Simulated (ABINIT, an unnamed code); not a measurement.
## SnH2 (Fm-3m): zone-centre phonons

It takes space group Fm-3m (No. 225, cubic). The conventional cell has a = 5.234 Å, b = 5.234 Å, c = 5.234 Å, α = 90.00°, β = 90.00°, γ = 90.00°. Sn has 8 H at 2.27 Å nearest. Nearest to H lie 4 Sn at 2.27 Å. Farther neighbours are not listed.

```xyz
3
Lattice="-2.6169 0.0000 2.6169 0.0000 2.6169 2.6169 -2.6169 2.6169 0.0000" Properties=species:S:1:pos:R:3 pbc="T T T"
Sn    0.0000    0.0000    0.0000
H    -3.9254    3.9254    3.9254
H    -1.3085    1.3085    1.3085
```

| Quantity | Value |
| --- | --- |
| method | DFT LDA, scalar-relativistic, plane waves, HGH norm-conserving pseudopotentials |
| program | ABINIT 10.8.3 |
| settings of one run | cutoff 35 Ha, 12×12×12 k-mesh, ecutsm 0.5 Ha, nonlocal form spherical harmonics, methfessel-paxton occupations, smearing width 0.01 Ha, q point (0, 0, 0), tolvrs 1.00e-10 |
| cost | 3 runs, 3.6 min in all on 2 MPI ranks of Arm Neoverse V2, shared host (the runs of this entry) |
| notes | The structure was built from a prototype and need not be the compound’s stable phase. The program’s warnings: Pseudopotential file pspxc: 1, not equal TO input ixc: 7 
. These are harmonic frequencies at zero temperature: anharmonic shifts and linewidths and thermal expansion are left out. The HGH files keep few electrons and have no core correction, which is cheap but rough for Sn. In a metal the frequencies hang on the k mesh and the smearing, most of all near Kohn anomalies. A run on a mesh of wavevectors was begun and cut off at its time limit; it is not shown, and nothing is said of wavevectors that it left out. |
| space group after relaxation | Fm-3m |
| volume per atom | 11.9 Å³ |
| highest optical zone-centre mode (no LO-TO term) | 639.8 cm⁻¹ |
| lowest optical zone-centre mode | -318.1 cm⁻¹ |

At the LDA level the optical modes of SnH2 (Fm-3m) at the zone centre run from 318i to 640 cm⁻¹, so the structure is a saddle point, with 3 modes beyond 10i cm⁻¹ there. The base run is for a cell under -0.35 GPa; after a relaxation such a stress comes from settings that changed since (cutoff, k mesh or smearing).

[Host names and launcher messages were left out of these logs when they were recorded.]

[Logs are printed without paths, hosts, clocks, repeated set-up lines and the standing remarks that a program may print on its own settings, such as how far it seeks lower states.]

[Hosts, paths, dates, database ids (printed as entryN), source tags and the programs' standing remarks are cut or masked in the printed files.]
